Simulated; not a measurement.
# λ, α²F and ρ(T) of Al-Au-Au-Al stack of (111) layers, part 3 of 5

Aim: how strongly do electrons couple to phonons in Al-Au-Au-Al stack of (111) layers, and what resistivity does that give?

DFT LDA, scalar-relativistic, plane waves, PAW; PAW set soft_1.

So far. Step 5 (Phonons by linear response: q 2×2×1, k 6×6×1): Among the solved wavevectors the lowest mode, translations apart, is 22.3 cm⁻¹, so these are real on this k mesh. Step 6 (Resistivity: q 2×2×1, k 6×6×1, scattering 12×12×1): The run stops because a mode is imaginary on the scattering mesh, where no scattering rate is defined; denser k meshes, other smearings and, between solved wavevectors, finer q meshes show whether the instability is real.

## (7) Coupling and resistivity: q 3×3×1, k 9×9×1, scattering 18×18×1

The next rung changes the q mesh, which sets the reach of the force constants and couplings; the k mesh of the density and its response; the scattering mesh, which samples the Fermi surface.

input.yaml reads:

```yaml
crystal:
  lattice:
    - [2.8141293987, 0.0, 0.0]
    - [-1.4070646993, 2.4371075488, 0.0]
    - [0.0, 0.0, 37.9335366104]
  atoms:
    - { symbol: Al, position: [0.0, 0.0, 0.1473073781] }
    - { symbol: Au, position: [0.3333333333, 0.6666666667, 0.2050128382] }
    - { symbol: Au, position: [0.6666666667, 0.3333333333, 0.2712614988] }
    - { symbol: Al, position: [0.0, 0.0, 0.3289669589] }
  periodic: [true, true, false]
kpoints:
  mp_grid: { grid: [9, 9, 1] }
hamiltonian:
  xc: lda
  pseudopotentials: { kind: paw, paw: { folder: soft_1 }, xc_functional: pbe }
scf:
  occupations: { method: methfessel_paxton, width: 0.2 }
output:
  eigenvalues: true
phonons:
  method: dfpt
  qmesh: [3, 3, 1]
  temperatures: { t_max: 1000, t_step: 50 }
  qpath:
    path:
      - [0.0, 0.0, 0.0]
      - [0.5, 0.0, 0.0]
      - [0.33333333, 0.33333333, 0.0]
      - [0.0, 0.0, 0.0]
    npoints: 10
  electrical_resistivity:
    mesh: [18, 18, 1]
    temperatures: [20.0, 50.0, 77.0, 100.0, 150.0, 200.0, 300.0, 400.0, 600.0, 800.0]
  superconductivity: { mesh: [18, 18, 1] }
```

Command:

```sh
$ dft run input.yaml --threads 4 --pin off --max-ram 12288MiB --backend cpu --events-out ev --progress --plain --runs-dir out
```

Numbers of over 12 decimals in the logs are rounded to 6 here.

Output:

```text
[...]
Crystal: 4 atoms, lattice volume = 260.161 Å³
Basis set: ecut = 420 eV, 5143 PW (Γ), exchange–correlation on 40×40×512 points (8 copies of the dense FFT grid, shifted against one another)
Bands: 27, of which v1, the nominal top of the filled ones, is band 22 counted from 1 (21 counted from 0)
Symmetry: 12 space group operations
k-points: 12 of 81 (irreducible under 6 space group operations, time reversal used)
[...]
SCF iter   1: F=—  HF=-26760.439474 eV  |F-HF|=—  |Δ(HF+E_count)|=         —  Δρ=4.72e-2  dr2=1.72e1  ethr=3.10e-3  ⟨swp⟩=15.2  Hψ=2796  notcnv=0
[...]
SCF iter  13: F=-26758.220964 eV  HF=-26758.220964 eV  |F-HF|=9.93e-10  |Δ(HF+E_count)|=   1.85e-9  S|Δr|=    0.00e0  Δρ=5.36e-8  dr2=4.29e-12  ethr=1.00e-12  ⟨swp⟩=19.0  Hψ=3399  notcnv=0
SCF 1 converged in 13 iterations: F = -26758.220964 eV  dr2 = 4.29e-12
[...]
k-points: 12 of 81
SCF iter   1: F=—  HF=-26760.439474 eV  |F-HF|=—  |Δ(HF+E_count)|=         —  Δρ=4.72e-2  dr2=1.72e1  ethr=3.10e-3  ⟨swp⟩=15.2  Hψ=2796  notcnv=0
[...]
SCF iter  13: F=-26758.220964 eV  HF=-26758.220964 eV  |F-HF|=9.86e-10  |Δ(HF+E_count)|=   1.85e-9  S|Δr|=    0.00e0  Δρ=5.38e-8  dr2=4.31e-12  ethr=1.00e-12  ⟨swp⟩=3.2  Hψ=1479  notcnv=0
SCF 2 converged in 13 iterations: F = -26758.220964 eV  dr2 = 4.31e-12
[...]
SCF converged after 13 iterations
[...]
Free energy (F): -26758.220964 eV
[...]
Internal energy: -26758.211874 eV  (E = F + TS)
E sigma→0 (E₀):  -26758.218691 eV
Entropy (-TS):   -0.009090 eV (-2.273 meV/atom)
Fermi energy:    -4.404202 eV
[...]
--- Band table (eV; the first three rows and the last of 12) ---
  k-point 0: bands = [... 18 lower, -8.1192, -8.1192, -7.6456, -7.6456, -6.6633, -2.1994, -1.1286 (-1.1288°), 0.0662, ... 1 higher]
  k-point 1: bands = [... 18 lower, -8.2246, -8.1375, -7.6612, -7.6410, -5.7389, -1.9919, -0.7740 (-0.7743°), 0.3507, ... 1 higher]
  k-point 2: bands = [... 18 lower, -8.2970, -8.1508, -7.7122, -6.9873, -4.2995, -1.3868, 0.1505 (0.1503°), 1.1615, ... 1 higher]
  k-point 11: bands = [... 18 lower, -5.0591, -5.0591, -4.7206, -4.7206, -3.7663, -3.3611, -1.4041, -1.4041, ... 1 higher]
  ° read free of the cell's end (the report's vacuum.weakly_bound_levels)
[...]
ASR residual: 1.883e-5 → 0.000e0 eV/Å²; symmetrization residual: 3.512e-7 eV/Å²
[...]
ASR residual per site (eV/Å²): 3.53e-6 1.88e-5 1.88e-5 3.79e-6
[...]
--- Phonons (arbitrary-q DFPT): 3 irreducible q on the 3×3×1 mesh ---
[...]
q = [0.3333, 0.3333, 0.0000] (star 2, 8 solved perturbations in 256 linear systems a pass and spin channel, the states on 45 of 81 k-point pairs; hermiticity 1.78e-6, symmetrization 1.71e-7, taken by the last average 1.08e-8): 48.95 48.95 107.01 120.18 128.85 128.85 164.59 171.82 229.87 229.87 246.37 246.37
[...]
interpolated dispersion: 31 rows × 12 modes
[...]
zero-point energy: 0.099407 eV/cell   skipped modes (ω ≤ 0): 3   left out of the sums: 3.43e-4 of the cell's modes: C_V's classical limit lies that fraction below 3 k_B per atom; for a crystal, a wire or a layer, F and S can be off by more, and a phonons.interpolated_qmesh denser along its periods is the remedy for the sampling
--- Electrical resistivity: potentials and phonons of a 3×3×1 supercell ---
  scattering by harmonic phonons alone, with no dipole-dipole term; scattering by other electrons, impurities, surfaces and spin disorder is left out, and so is spin–orbit coupling
  the resistivity is that of a variational response, whose dependence on the energy is improved iteratively
  tensors lie in the sheet's plane, the Hall coefficient along its normal; that, the resistivity and the plasma energy are of the whole cell, vacuum included; the cell is 37.934 Å high
  at the Fermi level of each mesh (of a tensor half of its trace):
           mesh   spin    states/(eV spin)  plasma energy (eV)         λ      λ_tr    ħω_log (meV)
        18×18×1                     0.6765              4.2409    0.5834    0.5035           9.858
          9×9×1                     0.8961              4.7484    0.7495    0.6685          10.380
  resistivity on the deck's mesh, µΩ·cm:
     T (K)       trace/2  mesh converged            xx            yy            zz    lowest order   relaxation time
     20.00     4.2861e-1              no     4.2861e-1     4.2861e-1      0.0000e0       5.5148e-1         5.0432e-1
     50.00      2.7041e0              no      2.7041e0      2.7041e0      0.0000e0        3.0066e0          2.9751e0
     77.00      5.5998e0              no      5.5998e0      5.5998e0      0.0000e0        6.0005e0          6.1875e0
    100.00      8.3512e0              no      8.3512e0      8.3512e0      0.0000e0        8.8018e0          9.2848e0
    150.00      1.4515e1              no      1.4515e1      1.4515e1      0.0000e0        1.5058e1          1.6254e1
    200.00      2.0625e1              no      2.0625e1      2.0625e1      0.0000e0        2.1291e1          2.3151e1
    300.00      3.2633e1             yes      3.2633e1      3.2633e1      0.0000e0        3.3601e1          3.6661e1
    400.00      4.4458e1              no      4.4458e1      4.4458e1      0.0000e0        4.5750e1          4.9940e1
    600.00      6.7711e1              no      6.7711e1      6.7711e1      0.0000e0        6.9652e1          7.6044e1
    800.00      9.0640e1              no      9.0640e1      9.0640e1      0.0000e0        9.3238e1          1.0177e2
  sheet resistance at 20 K: 1.130 Ω
  mean free path at 20 K (of a tensor half of its trace): 789 nm by what each carries, 622 by the Fermi surface alone
  Hall coefficient in a weak field at 20 K (along the normal): (none: it, or that of a finer mesh, parts from a neighbouring mesh's by over half of the finer one's) (as a tensor it moves by 50.5 % between the two finest meshes); by each state's relaxation time: 2.060e-9 m³/C; by a constant relaxation time: 5.768e-10 m³/C
  sheet resistance at 50 K: 7.129 Ω
[...]
sheet resistance at 77 K: 14.76 Ω
[...]
sheet resistance at 100 K: 22.02 Ω
[...]
sheet resistance at 150 K: 38.26 Ω
[...]
sheet resistance at 200 K: 54.37 Ω
[...]
sheet resistance at 300 K: 86.03 Ω
[...]
sheet resistance at 400 K: 117.2 Ω
[...]
sheet resistance at 600 K: 178.5 Ω
[...]
sheet resistance at 800 K: 238.9 Ω
[...]
the resistivity times a path that all electrons share, by the Fermi surface of the deck's mesh alone (half of the trace): 2.666e-15 Ω·m²
  not converged in the mesh (λ; λ_tr; the resistivity at 20 K by 2.83 %; the resistivity at 50 K by 3.05 %; the resistivity at 77 K by 4.10 %; the resistivity at 100 K by 4.39 %; the resistivity at 150 K by 3.88 %; the resistivity at 200 K by 2.60 %; the resistivity at 400 K by 3.49 %; the resistivity at 600 K by 7.35 %; the resistivity at 800 K by 9.53 %): between neighbouring meshes, the two finest first, λ moves b [...]
  vibrations of 9 cells: unjudged by the run; compare a larger repeat
  the changes of the potential over all sites missed a rigid shift's by 0.32 % (the site terms' by 0.01 %)
--- Superconductivity: potentials and phonons of a 3×3×1 supercell ---
           mesh         λ    ħω_log (meV)  μ* declared at (meV)
        18×18×1    0.5834           9.858               17.334
          9×9×1    0.7495          10.380               17.884
  λ by the species' shares of the modes' patterns: Al 0.2576, Au 0.3258
  with the Fermi level up to 35.3 meV (the hardest mode) off, states and modes as they are: density of states 0.6751 to 0.7005 /eV of one spin and cell, λ 0.5799 to 0.6019
  transition temperature on the deck's mesh (K), isotropic and anisotropic, restricted to the Fermi surface (FSR) and over the full bandwidth (FBW), and the last with the density of states resolved in a narrower window:
        μ*   McMillan   Allen–Dynes      iso. FSR      iso. FBW    aniso. FSR    aniso. FBW  narrow window
      0.08      2.965         3.073         2.554         2.548         2.721         2.715          2.718
      0.10      2.400         2.478         1.961         1.956         2.120         2.115          2.116
      0.12      1.890         1.946         1.467         1.466         1.617         1.615          1.615
      0.13      1.657         1.704         1.255         1.256         1.401         1.400          1.399
      0.14      1.440         1.479         1.066         1.068         1.206         1.208          1.205
      0.16      1.054         1.080         0.749         0.754         0.878         0.882          0.879
      0.20      0.479         0.489         0.326         0.334         0.430         0.437          0.433
  isotope coefficients −∂ln Tc/∂ln M under μ* = 0.13, the force constants as they are, of the isotropic transitions restricted to the Fermi surface and over the full bandwidth: Al 0.051 and 0.050, Au 0.314 and 0.314
  gaps at the Fermi level over the full bandwidth under μ* = 0.1, 0.529 K: 0.144 to 0.413 meV
[...]
not converged in the mesh (λ, the transition temperature): between neighbouring meshes, the two finest first, λ moves by 28.47 % and the anisotropic transition temperature over the full bandwidth at μ* = 0.13 by 142.41 %; converged means that the two finest part by at most 2.00 % and 5.00 %
  vibrations of 9 cells: unjudged by the run; compare a larger repeat
[...]
```

It took 5.3 min on 4 threads of Arm Neoverse V1, shared host; peak memory 3.3 GiB; 20 min of CPU time.

Numbers from this step:

- zero point energy: 0.09941 eV/cell
- share of imaginary modes in the plain interpolation between solved wavevectors: 0
- highest frequency, solved or plainly interpolated: 284.6 cm⁻¹
- cell height: 37.93 Å
- sheet resistance 300K: 86.03 Ω/square, mean in the plane
- resistivity at 300 K: 32.63 μΩ cm, mean of the axes, of the whole cell with its vacuum
- coupling constant λ: 0.5834
- density of states at the Fermi level: 0.6765 states/eV a spin and cell
- log mean phonon energy ħω_log: 9.858 meV
- transport coupling constant λ_tr: 0.5035, 0.5035, 0 (xx, yy, zz)
- Drude plasma energy: 4.241, 4.241, 0 eV (xx, yy, zz), of the whole cell with its vacuum
- second-moment phonon energy ħω₂: 17.33 meV

Some points of the scattering mesh along the symmetry lines, up to three branches each (those of largest λ), at most 39 rows; the frequencies are those of the scattering step, which can differ from the solved and plainly interpolated ones; single rows converge slowly. Mode couplings:

| q1 | q2 | q3 | branch | ħω (meV) | λ_q | half width (meV) |
| --- | --- | --- | --- | --- | --- | --- |
| 0.3333 | 0 | 0 | 1 | 4.84 | 0.101 | 0.00504 |
| 0.3333 | 0 | 0 | 4 | 8.04 | 0.0543 | 0.00745 |
| 0.3333 | 0 | 0 | 12 | 31.43 | 0.0426 | 0.0894 |
| 0.3889 | 0.2222 | 0 | 1 | 5.76 | 0.0828 | 0.00585 |
| 0.3889 | 0.2222 | 0 | 11 | 31.61 | 0.0773 | 0.164 |
| 0.3889 | 0.2222 | 0 | 12 | 33.12 | 0.0677 | 0.158 |
| 0.2778 | 0.2778 | 0 | 2 | 6.91 | 0.0833 | 0.00846 |
| 0.2778 | 0.2778 | 0 | 11 | 30.87 | 0.0997 | 0.202 |
| 0.2778 | 0.2778 | 0 | 12 | 32.4 | 0.0972 | 0.217 |
| 0.1111 | 0.1111 | 0 | 1 | 2.73 | 0.571 | 0.00903 |
| 0.1111 | 0.1111 | 0 | 9 | 19.92 | 0.145 | 0.122 |
| 0.1111 | 0.1111 | 0 | 10 | 20.45 | 0.123 | 0.109 |

The self-energy step met imaginary modes, so this run fell back to plain Fourier phonons and is not comparable with runs that kept it. By its own test the run is not converged in the mesh. λ = 0.583 and 86.0 Ω per square at 300 K. By the run's own test λ moves by 28 % between its two finest scattering meshes.

(Continued in part 4 of 5.)

[Logs are printed without paths, hosts, clocks, repeated set-up lines and the standing remarks that a program may print on its own settings, such as how far it seeks lower states.]

[Hosts, paths, dates, database ids (printed as entryN), source tags and the programs' standing remarks are cut or masked in the printed files.]
